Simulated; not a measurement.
## WS2 monolayer (2H): heat capacity C_V against temperature, fitted and tested on a withheld row

System: WS2 monolayer (2H), 1 W and 2 S in the cell. Cell as run: a = 3.146, b = 3.146, c = 30.000 Å, angles 90.0, 90.0, 120.0°, 3 atoms. From the study “Lattice dynamics of WS2 monolayer (2H)”.

Method: DFT PBEsol, scalar-relativistic, plane waves, PAW; PAW set soft_1. Settings shared by all rows: cutoff 420 eV, 12×12×1 k-mesh, 6×6×1 q-mesh, fixed occupations, PAW set soft 1. Values taken over the cell's volume include its vacuum. The program's warnings: phonon interpolation lacks quadrupole term. Without the field, the optical modes at Γ span 295 to 438 cm⁻¹. In a sheet or slab the interpolated bending branch near Γ is rough, since the rotational sum rule isn't imposed. Spin-orbit coupling is left out, which can matter for the heavy elements here. The starting cell was built on a prototype and not taken from a measurement. These are harmonic frequencies at zero temperature: anharmonic shifts, linewidths and thermal expansion are left out.

Harmonic thermodynamic functions per atom, from the density of states. Interpolated from a 6×6×1 q mesh.

Results; the value marked ? is withheld:

```csv
temperature (K),heat capacity C_V (J/mol-atom/K)
0,0.00
100,8.93
200,17.54
300,21.09
400,?
500,23.42
600,23.87
700,24.14
800,24.32
900,24.45
1000,24.54
```

What heat capacity C_V should the row at temperature = 400 K hold? Fit a suitable law to the other rows.

**Law.** At high temperature the harmonic heat capacity approaches 3R as C_V = 3R (1 − Θ²/20T² + b/T⁴), a parabola in 1/T², with Θ the second-moment Debye temperature. Only rows above 0.85 × 3R are used. In symbols, C_V = c0 + c1 w + c2 w², w = 10⁴/T², with heat capacity C_V in J/mol-atom/K.

**Fit.** Least squares on 6 rows gives c0 = 24.9294, c1 = -39.4961 and c2 = 44.5627.

```csv
temperature (K),w,computed,fit,computed − fit
500,0.04,23.42,23.421,-0.001
600,0.027778,23.87,23.867,0.003
700,0.020408,24.14,24.142,-0.002
800,0.015625,24.32,24.323,-0.003
900,0.012346,24.45,24.449,0.001
1000,0.01,24.54,24.539,0.001
```

The intercept, 24.93, stands against 3R = 24.94 J/(mol K). From the linear term, Θ = √(−20 × 10⁴ c1 / c0) = 563 K.

**Prediction.** At temperature = 400 K, w = 0.0625, so the law predicts 22.635 J/mol-atom/K. The computed value is 22.64 J/mol-atom/K, within one unit of its last digit of the prediction. The row lies beyond the fitted rows, so this is an extrapolation. The miss is of the size of the rounding of the printed values.

Run time: 6.7 min on 4 threads of Arm Neoverse V1, shared host (DFPT phonons, PBEsol, WS2, 3 atoms, k-mesh 12×12×1, cutoff 420 eV, q-mesh 6×6×1).

[Logs are printed without paths, hosts, clocks, repeated set-up lines and the standing remarks that a program may print on its own settings, such as how far it seeks lower states.]

[Hosts, paths, dates, database ids (printed as entryN), source tags and the programs' standing remarks are cut or masked in the printed files.]
